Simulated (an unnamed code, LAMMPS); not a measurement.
# Relaxing amorphous ZrO2 (84 atoms), part 2 of 4

How does amorphous ZrO2 (84 atoms) relax, and what do bonds, charges and levels look like afterwards?

unnamed code; Kohn-Sham DFT, PBE, PAW (set soft_2), plane waves.

The cell: 28 Zr and 56 O. The quench rate of 50 K/ps is orders of magnitude faster than experiment. The starting topology of bonds comes from the classical model. Only the Γ point is sampled in the main run, in a cell whose shortest periodic width is 10 Å.

So far. Step 3 (Single point at the start): Neighbours are counted within 2.82 Å (O-Zr).

## Step 4: Cell and atoms relaxed

Cell and atoms are freed together, to release stress as well as forces.

Contents of input.yaml:

```yaml
crystal:
  lattice:
    - [10.3283, 0.0, 0.0]
    - [0.0, 10.3283, 0.0]
    - [0.0, 0.0, 10.3283]
  atoms:
    [... the 84 atom lines of step 3 ...]
kpoints:
  mp_grid: { grid: [1, 1, 1] }
hamiltonian:
  xc: pbe
scf:
  occupations: { method: fermi_dirac, width: 0.025 }
output:
  forces: true
relax:
  f_tol: 0.04
  max_steps: 250
  cell: {}
```

The run is started by

```sh
dft run input.yaml --threads 4 --pin off --max-ram 8192MiB --backend cpu --events-out ev --progress --plain --runs-dir out
```

Numbers of over 12 decimals in the logs are rounded to 6 here.

Output:

```text
[...]
Crystal: 84 atoms, lattice volume = 1101.759 Å³
Basis set: ecut = 420 eV, 21559 PW (Γ), exchange–correlation on 144×144×144 points (8 copies of the dense FFT grid, shifted against one another)
Bands: 420, of which v1, the nominal top of the filled ones, is band 336 counted from 1 (335 counted from 0)
Symmetry: 1 space group operations
[...]
k-points: 1
[...]
SCF iter   1: F=—  HF=-149056.007384 eV  |F-HF|=—  |Δ(HF+E_count)|=         —  Δρ=4.35e-3  dr2=1.82e-1  ethr=1.77e-3  ⟨swp⟩=5.0  Hψ=1531  notcnv=0  defer=48
[...]
SCF iter  10: F=-149055.987053 eV  HF=-149055.987053 eV  |F-HF|=4.32e-8  |Δ(HF+E_count)|=   1.18e-7  Δρ=2.54e-6  dr2=6.81e-8  ethr=1.49e-11  ⟨swp⟩=4.0  Hψ=1110  notcnv=0
SCF 1 converged in 10 iterations: F = -149055.987053 eV  dr2 = 6.81e-8
[...]
relax step   1: F+E_penalty+E_count = -149055.98705275 eV  Δ(F+E_penalty+E_count) = +0.000e0 eV  max|allowed force component| = 1.409e0 eV/Å  Δτ_max = 0.0000 Å  P = -2.825 GPa  Ω = 1101.759 Å³  (10 SCF iters, dr2 threshold 1.00e-7 eV, accepted)
[... from here on, the SCF cycles and remarks between the steps are left out ...]
relax step   2: F+E_penalty+E_count = -149056.86889821 eV  Δ(F+E_penalty+E_count) = -8.818e-1 eV  max|allowed force component| = 8.091e-1 eV/Å  Δτ_max = 0.1333 Å  P = +0.844 GPa  Ω = 1077.563 Å³  energy of the carried Pulay correction = +9.073e-2 eV  (8 SCF iters, dr2 threshold 8.40e-6 eV, accepted)
relax step   3: F+E_penalty+E_count = -149057.28206221 eV  Δ(F+E_penalty+E_count) = -4.132e-1 eV  max|allowed force component| = 3.984e-1 eV/Å  Δτ_max = 0.0595 Å  P = +0.297 GPa  Ω = 1083.140 Å³  energy of the carried Pulay correction = +6.963e-2 eV  (6 SCF iters, dr2 threshold 8.40e-6 eV, accepted)
relax step   4: F+E_penalty+E_count = -149057.63049797 eV  Δ(F+E_penalty+E_count) = -3.484e-1 eV  max|allowed force component| = 4.111e-1 eV/Å  Δτ_max = 0.2000 Å  P = +0.129 GPa  Ω = 1089.099 Å³  energy of the carried Pulay correction = +4.722e-2 eV  (8 SCF iters, dr2 threshold 8.40e-6 eV, accepted)
relax step   5: F+E_penalty+E_count = -149057.90476713 eV  Δ(F+E_penalty+E_count) = -2.743e-1 eV  max|allowed force component| = 1.504e-1 eV/Å  Δτ_max = 0.2000 Å  P = +0.009 GPa  Ω = 1085.707 Å³  energy of the carried Pulay correction = +5.997e-2 eV  (7 SCF iters, dr2 threshold 8.40e-6 eV, accepted)
relax step   6: F+E_penalty+E_count = -149058.03999609 eV  Δ(F+E_penalty+E_count) = -1.352e-1 eV  max|allowed force component| = 2.350e-1 eV/Å  Δτ_max = 0.2000 Å  P = -0.014 GPa  Ω = 1083.668 Å³  energy of the carried Pulay correction = +6.765e-2 eV  (9 SCF iters, dr2 threshold 1.41e-6 eV, accepted)
relax step   7: F+E_penalty+E_count = -149058.16688026 eV  Δ(F+E_penalty+E_count) = -1.269e-1 eV  max|allowed force component| = 2.274e-1 eV/Å  Δτ_max = 0.2000 Å  P = -0.024 GPa  Ω = 1085.187 Å³  energy of the carried Pulay correction = +6.192e-2 eV  (8 SCF iters, dr2 threshold 3.45e-6 eV, accepted)
relax step   8: F+E_penalty+E_count = -149058.18918339 eV  Δ(F+E_penalty+E_count) = -2.230e-2 eV  max|allowed force component| = 1.907e-1 eV/Å  Δτ_max = 0.2000 Å  P = -0.095 GPa  Ω = 1086.789 Å³  energy of the carried Pulay correction = +5.590e-2 eV  (8 SCF iters, dr2 threshold 3.23e-6 eV, accepted)
relax step   9: F+E_penalty+E_count = -149058.20964978 eV  Δ(F+E_penalty+E_count) = -2.047e-2 eV  max|allowed force component| = 1.333e-1 eV/Å  Δτ_max = 0.1585 Å  P = +0.033 GPa  Ω = 1085.477 Å³  energy of the carried Pulay correction = +6.083e-2 eV  (8 SCF iters, dr2 threshold 2.27e-6 eV, accepted)
relax step  10: F+E_penalty+E_count = -149058.21993603 eV  Δ(F+E_penalty+E_count) = -1.029e-2 eV  max|allowed force component| = 8.044e-2 eV/Å  Δτ_max = 0.1048 Å  P = +0.009 GPa  Ω = 1086.128 Å³  energy of the carried Pulay correction = +5.838e-2 eV  (8 SCF iters, dr2 threshold 1.11e-6 eV, accepted)
relax step  11: F+E_penalty+E_count = -149058.22343582 eV  Δ(F+E_penalty+E_count) = -3.500e-3 eV  max|allowed force component| = 6.690e-2 eV/Å  Δτ_max = 0.0378 Å  P = -0.015 GPa  Ω = 1085.738 Å³  energy of the carried Pulay correction = +5.985e-2 eV  (7 SCF iters, dr2 threshold 4.04e-7 eV, accepted)
relax step  12: F+E_penalty+E_count = -149058.22321544 eV  Δ(F+E_penalty+E_count) = +2.204e-4 eV  max|allowed force component| = 1.820e-2 eV/Å  Δτ_max = 0.0269 Å  P = +0.006 GPa  Ω = 1086.111 Å³  energy of the carried Pulay correction = +5.844e-2 eV  (7 SCF iters, dr2 threshold 2.80e-7 eV, accepted)
relax step  13: F+E_penalty+E_count = -149058.17760355 eV  Δ(F+E_penalty+E_count) = +4.561e-2 eV  max|allowed force component| = 1.835e-2 eV/Å  Δτ_max = 0.0000 Å  P = -0.047 GPa  Ω = 1086.111 Å³  stress off target by 1.47e-1 GPa  SCF on the basis re-selected at this cell (its energy is not comparable with the rows above)  (7 SCF iters)
relax step  14: F+E_penalty+E_count = -149058.18094824 eV  Δ(F+E_penalty+E_count) = -3.345e-3 eV  max|allowed force component| = 1.324e-2 eV/Å  Δτ_max = 0.0183 Å  P = -0.025 GPa  Ω = 1085.807 Å³  energy of the carried Pulay correction = +1.499e-3 eV  (7 SCF iters, dr2 threshold 5.40e-8 eV, accepted)
relax step  15: F+E_penalty+E_count = -149058.18096316 eV  Δ(F+E_penalty+E_count) = -1.492e-5 eV  max|allowed force component| = 1.318e-2 eV/Å  Δτ_max = 0.0000 Å  P = -0.026 GPa  Ω = 1085.807 Å³  stress off target by 4.76e-2 GPa  SCF on the basis re-selected at this cell (its energy is not comparable with the rows above)  (6 SCF iters)
basis re-selected at this cell: Δ(F+E_penalty+E_count) = -1.492e-5 eV, ΔP = -0.001 GPa vs the last step (what re-selecting the basis moved, of the pressure what is left beyond the Pulay correction that the steps carried, after the strain that the cell walked since its last selection, [...]
SCF converged after 6 iterations
Free energy (F): -149058.180963 eV
[...]
Internal energy: -149058.180963 eV  (E = F + TS)
E sigma→0 (E₀):  -149058.180963 eV
Fermi energy:    10.922678 eV
[...]
--- Forces (eV/Å), atoms counted from 1 ---
  atom   1  Zr     0.00540901    -0.00348947     0.00282557
  atom   2  Zr     0.00581975     0.00205019    -0.00062396
  atom   3  Zr     0.00053345    -0.00984487    -0.01317534
  atom   4  Zr     0.00272274    -0.00501627    -0.00599423
  atom   5  Zr    -0.00664311     0.00637476     0.00715384
  atom   6  Zr    -0.00582876     0.00574132    -0.01037399
  atom   7  Zr     0.00280458     0.00493764    -0.00054827
  atom   8  Zr     0.00128663    -0.00200167    -0.00005327
  atom   9  Zr     0.00474394    -0.00117891     0.00143482
  atom  10  Zr     0.00952216     0.00408285    -0.00729015
  atom  11  Zr     0.00117000    -0.00278285    -0.00287013
  atom  12  Zr    -0.00287554    -0.00731082     0.00012238
  atom  13  Zr     0.00146302    -0.00570573     0.00042305
  atom  14  Zr    -0.00083213     0.00276786     0.01221287
[...]
atom  83  O      0.00141753     0.00188662    -0.00650121
  atom  84  O      0.00091975     0.00134341     0.00000343
  max |Σ_I F_I| component: 7.26e-6 eV/Å
--- Stress (GPa, compression-positive) ---
       -0.001051      -0.010600       0.006376
       -0.010600      -0.034199       0.005669
        0.006376       0.005669      -0.042120
  P = ⅓ Tr σ = -0.0258 GPa (-0.258 kbar)
--- Relaxed structure (13 steps of the walk, 13 accepted, 2 SCFs on fresh bases) ---
  F+E_penalty+E_count = -149058.18096316 eV   max|allowed force component| = 1.318e-2 eV/Å   (the final SCF, on the basis selected at the relaxed cell)
  cell:  # Å, volume = 1085.8075 Å³
    - [10.501752, -0.099218, 0.021917]
    - [-0.099218, 10.175155, 0.016342]
    - [0.021917, 0.016342, 10.162327]
  atoms:
    - { symbol: Zr, position: [0.439361, 0.426491, 0.643900] }
    - { symbol: Zr, position: [0.705575, 0.198200, 0.734698] }
    - { symbol: Zr, position: [0.757942, 0.540966, 0.566292] }
    - { symbol: Zr, position: [0.258343, 0.804436, 0.031429] }
[...]
- { symbol: O, position: [0.163560, 0.523701, 0.339916] }
```

It took 3.6 min on 4 threads of Arm Neoverse V1, shared host; peak memory 1.6 GiB.

The steps of the relaxation:

| step | energy less that of the first step (eV) | largest force component (eV/Å) | pressure (GPa) | volume (Å³) |
| --- | --- | --- | --- | --- |
| 1 | 0.0000 | 1.4093 | -2.83 | 1101.76 |
| 2 | -0.8818 | 0.8091 | 0.84 | 1077.56 |
| 3 | -1.2950 | 0.3984 | 0.30 | 1083.14 |
| 4 | -1.6434 | 0.4111 | 0.13 | 1089.10 |
| 5 | -1.9177 | 0.1504 | 0.01 | 1085.71 |
| 6 | -2.0529 | 0.2350 | -0.01 | 1083.67 |
| 7 | -2.1798 | 0.2274 | -0.02 | 1085.19 |
| 8 | -2.2021 | 0.1907 | -0.10 | 1086.79 |
| 9 | -2.2226 | 0.1333 | 0.03 | 1085.48 |
| 10 | -2.2329 | 0.0804 | 0.01 | 1086.13 |
| 11 | -2.2364 | 0.0669 | -0.02 | 1085.74 |
| 12 | -2.2362 | 0.0182 | 0.01 | 1086.11 |
| 13* | -2.1906 | 0.0184 | -0.05 | 1086.11 |
| 14 | -2.1939 | 0.0132 | -0.02 | 1085.81 |
| 15* | -2.1939 | 0.0132 | -0.03 | 1085.81 |

Relaxation steps marked * repeat the geometry before them on a plane-wave basis chosen anew for their cell, so energy and pressure can jump there.

```
     cell as run  before   after  change
           a (Å)  10.328  10.502  +1.7 %
           b (Å)  10.328  10.176  -1.5 %
           c (Å)  10.328  10.162  -1.6 %
           α (°)   90.00   89.82  -0.2 %
           β (°)   90.00   89.76  -0.3 %
           γ (°)   90.00   91.10  +1.2 %
volume (Å³/atom)   13.12   12.93  -1.4 %
```

The atoms that moved most (Å, as changes of fractional coordinates times the final cell):

| atom | dx | dy | dz | length |
| --- | --- | --- | --- | --- |
| O56 | -0.101 | 0.533 | 0.048 | 0.544 |
| Zr7 | 0.025 | 0.112 | -0.483 | 0.496 |
| O54 | -0.037 | 0.181 | -0.419 | 0.458 |
| Zr22 | -0.123 | -0.003 | -0.408 | 0.426 |
| O49 | -0.037 | -0.207 | -0.346 | 0.405 |
| O35 | 0.140 | -0.190 | 0.325 | 0.402 |
| O29 | -0.274 | 0.021 | 0.280 | 0.392 |
| O68 | 0.110 | -0.242 | 0.278 | 0.385 |

The relaxation changed the energy by -26.1 meV/atom, and atoms moved by 0.21 Å r.m.s., 0.54 Å at most.

## Step 5: Distances and neighbours after relaxation

Bonds before and after, by the cutoffs listed below:

| pair | bonds before | bonds after | mean before (Å) | mean after (Å) | spread before (Å) | spread after (Å) |
| --- | --- | --- | --- | --- | --- | --- |
| O-Zr | 172 | 177 | 2.155 | 2.159 | 0.109 | 0.130 |

Density 5.28 g/cm³, 12.93 Å³ an atom.

Pair distribution functions g(r), in bins of 0.2 Å:

```csv
r (Å),total,O-O,O-Zr,Zr-Zr
1.90,0.16,0.00,0.36,0.00
2.10,3.42,0.00,7.69,0.00
2.30,0.89,0.00,1.99,0.00
2.50,0.70,1.11,0.45,0.00
2.70,0.99,2.16,0.08,0.00
2.90,1.24,2.74,0.06,0.00
3.10,0.84,1.41,0.31,0.67
3.30,0.88,1.14,0.20,2.52
3.50,0.92,0.93,0.67,1.89
3.70,0.90,0.64,0.78,2.40
3.90,1.16,0.67,1.31,2.48
4.10,1.10,1.05,1.15,1.18
4.30,0.96,0.84,1.21,0.48
4.50,0.91,0.56,1.42,0.32
4.70,1.10,0.66,1.64,0.74
4.90,1.00,0.96,1.16,0.59
```

Bonds by pair of elements; cutoffs follow the first minimum of g(r), held within bounds set by covalent radii, and pairs that aren't listed don't count as bonded:

| pair A-B | cutoff (Å) | bonds | mean length (Å) | spread (Å) | shortest (Å) | B about A | A about B |
| --- | --- | --- | --- | --- | --- | --- | --- |
| O-Zr | 2.82 | 177 | 2.16 | 0.13 | 1.92 | 3.16 | 6.32 |

How many atoms have how many bonded neighbours:

| element | mean | 2 | 3 | 4 | 5 | 6 | 7 | 8 |
| --- | --- | --- | --- | --- | --- | --- | --- | --- |
| O | 3.16 | 2 | 43 | 11 | 0 | 0 | 0 | 0 |
| Zr | 6.32 | 0 | 0 | 0 | 2 | 16 | 9 | 1 |

Bond angles (no mean is given where the spread exceeds 20°):

| angle | count | mean (°) | spread (°) |
| --- | --- | --- | --- |
| O-Zr-O | 477 | - | - |
| Zr-O-Zr | 197 | 116 | 18.4 |

Bond length by coordination (bonds to H left out):

| element | coordination | atoms | mean bond length (Å) |
| --- | --- | --- | --- |
| O | 2 | 2 | 1.99 |
| O | 3 | 43 | 2.14 |
| O | 4 | 11 | 2.24 |
| Zr | 5 | 2 | 2.08 |
| Zr | 6 | 16 | 2.13 |
| Zr | 7 | 9 | 2.20 |
| Zr | 8 | 1 | 2.26 |

For some of the pairs, g(r) has its first main peak near 2.8 Å (O-O) and 2.1 Å (O-Zr). By these cutoffs 77 % of O atoms have 3 and 57 % of Zr atoms have 6 bonded neighbours. Bonds at O atoms with 3 neighbours average 2.14 Å, against 2.24 Å at those with 4.

[end of part 2 of 4]

[Logs are printed without paths, hosts, clocks, repeated set-up lines and the standing remarks that a program may print on its own settings, such as how far it seeks lower states.]

[Hosts, paths, dates, database ids (printed as entryN), source tags and the programs' standing remarks are cut or masked in the printed files.]
